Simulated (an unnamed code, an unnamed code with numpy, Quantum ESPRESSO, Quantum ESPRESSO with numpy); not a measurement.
**KCuBr2 (invented, CuAu-ordered zincblende type): band edges in two programs**

Wanted: the same band-edge quantities of KCuBr2 (invented, CuAu-ordered zincblende type) from two programs at one cell.

Main program and level: Quantum ESPRESSO 7.5 and the unnamed code; DFT PBEsol, scalar-relativistic, plane waves, GBRV ultrasoft pseudopotentials, in the first sound run; inputs show where later runs differ.

This is a report of a sequence of runs, with most program output left out.

**1. Starting point**

Symmetry: P-4m2, No. 115, tetragonal system. Conventional cell: a = 4.331 Å, b = 4.331 Å, c = 6.758 Å, α = 90.00°, β = 90.00°, γ = 90.00°. Nearest to K lie 4 Br at 3.09 Å. Cu has 4 Br at 2.46 Å nearest. Br has 2 Cu at 2.46 Å and 2 K at 3.09 Å nearest. Farther neighbours and most contacts between anions are not listed.

Coordinates:

```cif
data_structure
_symmetry_space_group_name_H-M 'P 1'
_symmetry_Int_Tables_number 1
_cell_length_a 4.3310
_cell_length_b 4.3310
_cell_length_c 6.7577
_cell_angle_alpha 90.000
_cell_angle_beta 90.000
_cell_angle_gamma 90.000
_cell_volume 126.76
loop_
_atom_site_label
_atom_site_type_symbol
_atom_site_fract_x
_atom_site_fract_y
_atom_site_fract_z
_atom_site_occupancy
K1 K 0.00000 0.00000 0.00000 1
Cu2 Cu 0.50000 0.50000 0.50000 1
Br3 Br 0.00000 0.50000 0.32628 1
Br4 Br 0.50000 0.00000 0.67372 1
```

**2. Ground state, Quantum ESPRESSO**

The self-consistent density of the unstrained cell, on which its band runs build.

scf.in

```
 &control
    calculation='scf',
    prefix='x',
    outdir='./tmp',
    pseudo_dir='./pseudo',
    tprnfor=.true.,
    tstress=.true.,
 /
 &system
    ibrav=0,
    nat=4,
    ntyp=3,
    ecutwfc=45.0,
    ecutrho=270.0,
    occupations='fixed',
    nbnd=23,
 /
 &electrons
    conv_thr=1.0d-12,
    mixing_beta=0.7,
    electron_maxstep=100,
 /
ATOMIC_SPECIES
 K      39.0983  K.upf
 Cu     63.5460  Cu.upf
 Br     79.9040  Br.upf
CELL_PARAMETERS angstrom
     4.331006097    0.000000000    0.000000000
     0.000000000    4.331006097    0.000000000
     0.000000000    0.000000000    6.757714634
ATOMIC_POSITIONS crystal
 K      0.000000000   0.000000000   0.000000000
 Cu     0.500000000   0.500000000   0.500000000
 Br     0.000000000   0.500000000   0.326277765
 Br     0.500000000   0.000000000   0.673722235
K_POINTS automatic
 6 6 4 0 0 0
```

Command:

```bash
$ OMP_NUM_THREADS=1 mpirun -n 4 pw.x -nk 4 -in scf.in > scf.out
```

Hardware: 4 MPI ranks of Arm Neoverse V2, shared host.

This step gave:

* free energy: -7370.3150 eV
* energy per atom: -1842.5788 eV
* volume per atom: 31.69 Å³
* pressure: -0.04167 GPa
* gap on the ground-state mesh: 1.256 eV

At this level the gap is 1.26 eV on the k-mesh of the self-consistent run, which can miss the band edges.

**3. Bands over the whole zone, Quantum ESPRESSO**

A mesh of 14×14×10 points at fixed density shows where the extrema lie and feeds the interpolation.

nscf.in, as its differences from scf.in of step 2:

```diff
@@ -1,3 +1,4 @@
  &control
-    calculation='scf',
+  verbosity = 'high'
+    calculation='nscf',
     prefix='x',
@@ -5,6 +6,5 @@
     pseudo_dir='./pseudo',
-    tprnfor=.true.,
-    tstress=.true.,
  /
  &system
+  nbnd = 31
     ibrav=0,
@@ -15,5 +15,6 @@
     occupations='fixed',
-    nbnd=23,
  /
  &electrons
+  diago_full_acc = .true.
+  diago_thr_init = 1.0d-9
     conv_thr=1.0d-12,
@@ -36,2 +37,2 @@
 K_POINTS automatic
- 6 6 4 0 0 0
+ 14 14 10 0 0 0
```

Command:

```bash
$ OMP_NUM_THREADS=1 mpirun -n 4 pw.x -nk 4 -in nscf.in > nscf.out
```

Numbers from this step:

| Quantity | Value |
| --- | --- |
| gap on the band mesh | 1.215 eV |

**4. Effective masses, Quantum ESPRESSO**

The curvature is taken from levels at small steps around each extremum, in 13 directions and at two step lengths.

bands.in, as its differences from nscf.in of step 3:

```diff
@@ -2,3 +2,3 @@
   verbosity = 'high'
-    calculation='nscf',
+    calculation='bands',
     prefix='x',
@@ -36,3 +36,12 @@
  Br     0.500000000   0.000000000   0.673722235
-K_POINTS automatic
- 14 14 10 0 0 0
+K_POINTS crystal
+ 159
+   0.000000000  0.000000000  0.000000000 1
+   0.005514408  0.000000000  0.000000000 1
+   0.000000000  0.005514408  0.000000000 1
+   0.000000000  0.000000000  0.008604190 1
+   0.003899275  0.003899275  0.000000000 1
+   0.003899275 -0.003899275  0.000000000 1
+   0.003899275  0.000000000  0.006084081 1
+   0.003899275  0.000000000 -0.006084081 1
+      [... 151 more points cut here ...]
```

Command:

```bash
$ OMP_NUM_THREADS=1 mpirun -n 4 pw.x -nk 4 -in bands.in > bands.out
```

This step gave:

```yaml
gap: 1.214 eV
least_direct_gap_at_the_extrema: 1.266 eV
```

Principal masses from central differences at 0.008 and 0.03 1/Å; none where several bands meet, where no mass tensor could be fitted or where the gap at the point is too small for a parabola; 0.04 and 0.08 1/Å away from Γ, extrapolated to zero step, since the plane-wave count jumps with k. Band extrema:

| band | point | k1 | k2 | k3 | valleys in the zone | degeneracy | E - E_VBM (eV) | direct gap there (eV) | m1 (m_e) | m2 (m_e) | m3 (m_e) | DOS mass of one valley (m_e) | conductivity mass (m_e) | non-parabolicity (1/eV) |
| --- | --- | --- | --- | --- | --- | --- | --- | --- | --- | --- | --- | --- | --- | --- |
| conduction | Γ | 0 | 0 | 0 | 1 | 1 | 1.214 | 1.266 | 0.305 | 0.305 | 0.344 | 0.318 | 0.317 | - |
| valence | Γ-M 0.16 | 0.0821 | 0.0821 | 0 | 4 | 1 | 0 | 1.533 | 1.69 | 1.78 | 4.2 | 2.33 | 2.16 | - |
| valence | A | -0.5 | -0.5 | -0.5 | 1 | 1 | -0.5222 | 4.826 | 6.17 | 9.18 | 9.18 | 8.04 | 7.9 | - |

Cartesian directions of the cell. Directional masses, by row:

| band | point | branch from the edge | offset from the edge (eV) | m along 100 (m_e) | m along 010 (m_e) | m along 001 (m_e) | m along 110 (m_e) | m along 101 (m_e) | m along 011 (m_e) | m along 111 (m_e) |
| --- | --- | --- | --- | --- | --- | --- | --- | --- | --- | --- |
| conduction | Γ | 1 | 0 | 0.305 | 0.305 | 0.344 | 0.305 | 0.324 | 0.324 | 0.317 |
| valence | Γ-M 0.16 | 1 | 0 | 1.73 | 1.73 | 4.2 | 1.69 | 2.45 | 2.45 | 2.11 |
| valence | A | 1 | 0 | 9.25 | 9.25 | 6.24 | 9.23 | 7.35 | 7.35 | 7.87 |

The refined gap is 1.214 eV, 41 meV under the value on the ground-state mesh, which misses an extremum.

**5. Transport from the interpolated bands, Quantum ESPRESSO**

The bands are interpolated by star functions and summed on a fine mesh. With rigid bands and one relaxation time τ, the Seebeck coefficient is free of τ and the conductivities scale with it.

This step: DFT PBEsol, scalar-relativistic, plane waves, GBRV ultrasoft pseudopotentials (Quantum ESPRESSO with numpy post-processing).

Numbers from this step:

- hole density-of-states mass at 300 K: 8.95 m_e, all valleys
- electron density-of-states mass at 300 K: 0.323 m_e, all valleys; rough where light
- gap used: 1.214 eV

Mean of the diagonal. The Seebeck coefficient by n-type doping:

| n-type doping (cm^-3) | 300 K (μV/K) | 600 K (μV/K) | 900 K (μV/K) |
| --- | --- | --- | --- |
| 1.0e17 | -546 | -638 | -595 |
| 1.0e18 | -349 | -440 | -493 |
| 3.0e18 | -258 | -347 | -402 |
| 1.0e19 | -165 | -248 | -300 |
| 3.0e19 | -95.9 | -164 | -212 |
| 1.0e20 | -47.7 | -91.5 | -128 |
| 3.0e20 | -24.8 | -49.1 | -72.6 |
| 1.0e21 | -12.4 | -24.8 | - |

Mean of the diagonal. Table of Seebeck coefficient by p-type doping:

| p-type doping (cm^-3) | 300 K (μV/K) | 600 K (μV/K) | 900 K (μV/K) |
| --- | --- | --- | --- |
| 1.0e17 | 932 | 998 | -508 |
| 1.0e18 | 733 | 826 | 267 |
| 3.0e18 | 638 | 731 | 583 |
| 1.0e19 | 535 | 627 | 643 |
| 3.0e19 | 441 | 533 | 568 |
| 1.0e20 | 338 | 430 | 467 |
| 3.0e20 | 247 | 336 | 373 |
| 1.0e21 | 156 | 236 | 270 |

The hot, lightly doped rows show conduction by both carriers. Its onset is set by the gap, which a semilocal level does not get right.

Settings: bands on 14×14×10 points, 1385 star functions (5 a point), sums on 81×81×55; no shift of the gap.

**6. Deformation potentials, Quantum ESPRESSO**

Levels of different cells share no zero. Differences between bands need none; single edges are taken against the potential at the nuclei and a deep semicore band.

This step gave:

* modulus for uniform scaling (Voigt): 25 GPa
* conduction volume potential: -3.146 eV, from the deepest semicore band
* valence volume potential: -1.574 eV, from the deepest semicore band
* longitudinal constants: 34.8, 34.8, 35.5 GPa, along x, y and z of the run's Cartesian frame, ions relaxed
* effective acoustic potentials: 3.45, 1.74 eV, electrons and holes, as the scattering model takes them: the volume part, with a shear part where a uniaxial potential or b and d were obtained; below cubic symmetry the r.m.s. over the strain directions that were run, each counted once
* bulk modulus: 23.9 GPa
* volume deformation potential of the gap: -1.572 eV, dE_gap/dlnV
* pressure coefficient of the gap: 57.7 meV/GPa

Central differences at +-0.01; hydro per unit volume strain; mean over a degenerate set; potential at the nuclei: smooth potential under a Gaussian of 0.2 Å, mean over atoms; neither reference gives absolute potentials. Deformation, by row:

| strain | band | point | kx (Å⁻¹) | ky (Å⁻¹) | kz (Å⁻¹) | dE/d(strain), from the electrostatic potential at the nuclei (eV) | the same from the deepest semicore band (eV) | lowest branch less the mean (eV) | highest branch less the mean (eV) |
| --- | --- | --- | --- | --- | --- | --- | --- | --- | --- |
| hydro | conduction | Γ | 0 | 0 | 0 | -1.581 | -3.146 | - | - |
| hydro | valence | Γ-M 0.16 | -0.119 | -0.119 | 0 | -0.01 | -1.574 | - | - |
| xx | conduction | Γ | 0 | 0 | 0 | -1.684 | -2.599 | - | - |
| xx | valence | Γ-M 0.16 | -0.119 | -0.119 | 0 | -0.252 | -1.166 | - | - |
| zz | conduction | Γ | 0 | 0 | 0 | -1.293 | -4.121 | - | - |
| zz | valence | Γ-M 0.16 | -0.119 | -0.119 | 0 | 0.66 | -2.169 | - | - |

One per cent more volume, by uniform scaling, moves the gap of 1.21 eV by -16 meV.

**7. Bands over the whole zone, the unnamed code**

This step: DFT PBEsol, scalar-relativistic, plane waves, PAW; PAW set soft_1 (unnamed code).

input.yaml

```yaml
crystal:
  lattice:
    - [4.331006097, 0.0, 0.0]
    - [0.0, 4.331006097, 0.0]
    - [0.0, 0.0, 6.757714634]
  atoms:
    - { symbol: K, position: [0.0, 0.0, 0.0] }
    - { symbol: Cu, position: [0.5, 0.5, 0.5] }
    - { symbol: Br, position: [0.0, 0.5, 0.3268979465] }
    - { symbol: Br, position: [0.5, 0.0, 0.6731020535] }
kpoints:
  mp_grid: { grid: [6, 6, 4] }
  band_path:
    path:
      - [[0.0, 0.0, 0.0], [0.0, 0.5, 0.0], [0.5, 0.5, 0.0], [0.0, 0.0, 0.0], [0.0, 0.0, 0.5], [0.0, 0.5, 0.5], [0.5, 0.5, 0.5], [0.0, 0.0, 0.5]]
      - [[0.0, 0.5, 0.0], [0.0, 0.5, 0.5]]
      - [[0.5, 0.5, 0.0], [0.5, 0.5, 0.5]]
    npoints: 8
hamiltonian:
  xc: pbesol
  pseudopotentials: { kind: paw, paw: { folder: soft_1 }, xc_functional: pbe }
scf:
  occupations: { method: gaussian, width: 0.01 }
  n_extra_bands: 10
output:
  eigenvalues: true
  boltztrap: { nscf_kmesh: [14, 14, 10] }
checkpoint:
  read: start.run
  write: ck
  compress: false
  write_wavefunctions: false
  write_every: 100000
```

Command:

```bash
$ dft run input.yaml --threads 4 --pin off --max-ram 9216MiB --backend cpu --events-out ev --progress --plain --runs-dir out
```

Wall time 16 s (4 threads); peak memory 0.73 GiB.

This step gave:

```
free energy                         : -13581.2230 eV
energy per atom                     : -3395.3057 eV
volume per atom                     : 31.69 Å³/atom
gap on the ground-state mesh        : 1.254 eV
direct gap on the ground-state mesh : 1.265 eV
```

Electronic bands along the path, in eV, zero at the Fermi level of the run; v1 is the highest filled band, c1 the lowest empty one:

| point | v4 | v3 | v2 | v1 | c1 | c2 | c3 | c4 |
| --- | --- | --- | --- | --- | --- | --- | --- | --- |
| Γ | -1.50 | -0.67 | -0.67 | -0.64 | 0.63 | 2.55 | 4.03 | 4.47 |
| halfway | -1.49 | -1.16 | -0.76 | -0.67 | 1.64 | 3.21 | 4.26 | 4.91 |
| X | -1.42 | -1.25 | -0.93 | -0.75 | 2.64 | 3.62 | 3.79 | 5.35 |
| halfway | -1.57 | -1.39 | -1.21 | -0.95 | 3.23 | 3.53 | 3.95 | 4.88 |
| M | -1.68 | -1.68 | -1.18 | -1.17 | 3.01 | 3.48 | 3.48 | 6.14 |
| halfway | -1.46 | -1.29 | -1.11 | -0.80 | 2.48 | 3.97 | 4.01 | 5.23 |
| Γ | -1.50 | -0.67 | -0.67 | -0.64 | 0.63 | 2.55 | 4.03 | 4.47 |
| halfway | -1.51 | -0.74 | -0.66 | -0.66 | 1.13 | 2.70 | 3.90 | 4.33 |
| Z | -1.52 | -0.81 | -0.65 | -0.65 | 1.94 | 2.42 | 3.73 | 4.49 |
| halfway | -1.49 | -1.15 | -0.74 | -0.67 | 2.14 | 3.09 | 4.25 | 4.75 |
| R | -1.41 | -1.24 | -0.92 | -0.71 | 2.09 | 3.93 | 4.65 | 4.90 |
| halfway | -1.57 | -1.39 | -1.16 | -0.97 | 3.30 | 4.07 | 4.29 | 4.84 |
| A | -1.68 | -1.68 | -1.26 | -1.11 | 3.71 | 3.71 | 3.84 | 5.16 |
| halfway | -1.46 | -1.30 | -1.05 | -0.81 | 2.99 | 3.60 | 4.31 | 4.91 |
| Z | -1.52 | -0.81 | -0.65 | -0.65 | 1.94 | 2.42 | 3.73 | 4.49 |
| jump to X | -1.42 | -1.25 | -0.93 | -0.75 | 2.64 | 3.62 | 3.79 | 5.35 |
| halfway | -1.42 | -1.24 | -0.92 | -0.73 | 2.32 | 3.78 | 4.22 | 5.05 |
| R | -1.41 | -1.24 | -0.92 | -0.71 | 2.09 | 3.93 | 4.65 | 4.90 |
| jump to M | -1.68 | -1.68 | -1.18 | -1.17 | 3.01 | 3.48 | 3.48 | 6.14 |
| halfway | -1.68 | -1.68 | -1.22 | -1.14 | 3.35 | 3.59 | 3.59 | 5.71 |
| A | -1.68 | -1.68 | -1.26 | -1.11 | 3.71 | 3.71 | 3.84 | 5.16 |

On this path the gap is indirect, 1.22 eV, with the valence top between M and Γ and the conduction bottom at Γ. The least direct gap is 1.27 eV.

**8. Effective masses, the unnamed code**

input.yaml, the sections that differ from step 7:

```yaml
kpoints:
  mp_grid: { grid: [6, 6, 4] }
output:
  eigenvalues: true
  eigenstates:
    kpoints:
      - [0.0, 0.0, 0.0]
      - [0.005514408, 0.0, 0.0]
      - [0.0, 0.005514408, 0.0]
      - [0.0, 0.0, 0.00860419]
      - [0.003899275, 0.003899275, 0.0]
      - [0.003899275, -0.003899275, 0.0]
      - [0.003899275, 0.0, 0.006084081]
      - [0.003899275, 0.0, -0.006084081]
      [... 151 more points cut here ...]
# crystal, hamiltonian, scf, checkpoint: as in step 7
```

Run time: 11 s. Hardware: 4 threads; peak memory 0.65 GiB; 43 s of CPU time.

This step gave:

```
gap                             : 1.213 eV
least direct gap at the extrema : 1.265 eV
```

Principal masses from central differences at 0.008 and 0.03 1/Å; none where several bands meet, where no mass tensor could be fitted or where the gap at the point is too small for a parabola. Band extrema:

| band | point | k1 | k2 | k3 | valleys in the zone | degeneracy | E - E_VBM (eV) | direct gap there (eV) | m1 (m_e) | m2 (m_e) | m3 (m_e) | DOS mass of one valley (m_e) | conductivity mass (m_e) | non-parabolicity (1/eV) |
| --- | --- | --- | --- | --- | --- | --- | --- | --- | --- | --- | --- | --- | --- | --- |
| conduction | Γ | 0 | 0 | 0 | 1 | 1 | 1.213 | 1.265 | 0.305 | 0.305 | 0.344 | 0.318 | 0.317 | - |
| valence | Γ-M 0.17 | 0.0841 | 0.0841 | 0 | 4 | 1 | 0 | 1.546 | 1.71 | 1.82 | 4.16 | 2.35 | 2.18 | - |
| valence | A | -0.5 | -0.5 | -0.5 | 1 | 1 | -0.5244 | 4.824 | 6.3 | 9.36 | 9.36 | 8.2 | 8.06 | - |

Cartesian directions of the cell. Directional masses, by row:

| band | point | branch from the edge | offset from the edge (eV) | m along 100 (m_e) | m along 010 (m_e) | m along 001 (m_e) | m along 110 (m_e) | m along 101 (m_e) | m along 011 (m_e) | m along 111 (m_e) |
| --- | --- | --- | --- | --- | --- | --- | --- | --- | --- | --- |
| conduction | Γ | 1 | 0 | 0.305 | 0.305 | 0.344 | 0.305 | 0.324 | 0.324 | 0.317 |
| valence | Γ-M 0.17 | 1 | 0 | 1.77 | 1.77 | 4.18 | 1.71 | 2.48 | 2.48 | 2.12 |
| valence | A | 1 | 0 | 9.35 | 9.35 | 6.31 | 9.38 | 7.53 | 7.53 | 8.06 |

The refined gap is 1.213 eV, 41 meV under the value on the ground-state mesh, which misses an extremum.

**9. Transport from the interpolated bands, the unnamed code**

This step: DFT PBEsol, scalar-relativistic, plane waves, PAW; PAW set soft_1 (unnamed code with numpy post-processing).

This step gave:

```yaml
hole_density_of_states_mass_at_300_k: 8.76 m_e, all valleys
gap_used: 1.213 eV
```

Mean of the diagonal. The Seebeck coefficient by n-type doping:

| n-type doping (cm^-3) | 300 K (μV/K) | 600 K (μV/K) | 900 K (μV/K) |
| --- | --- | --- | --- |
| 1.0e17 | -545 | -638 | -596 |
| 1.0e18 | -348 | -440 | -493 |
| 3.0e18 | -257 | -347 | -401 |
| 1.0e19 | -165 | -248 | -300 |
| 3.0e19 | -96.1 | -164 | -212 |
| 1.0e20 | -47.4 | -91.3 | -128 |
| 3.0e20 | -24.6 | -49.1 | -72.5 |
| 1.0e21 | -12.5 | -24.9 | - |

(Part 1 of 2 ends here.)

[Launcher and loader lines and one remark on files are left out of these logs.]

[Logs are printed without paths, hosts, clocks, repeated set-up lines and the standing remarks that a program may print on its own settings, such as how far it seeks lower states.]

[Hosts, paths, dates, database ids (printed as entryN), source tags and the programs' standing remarks are cut or masked in the printed files.]
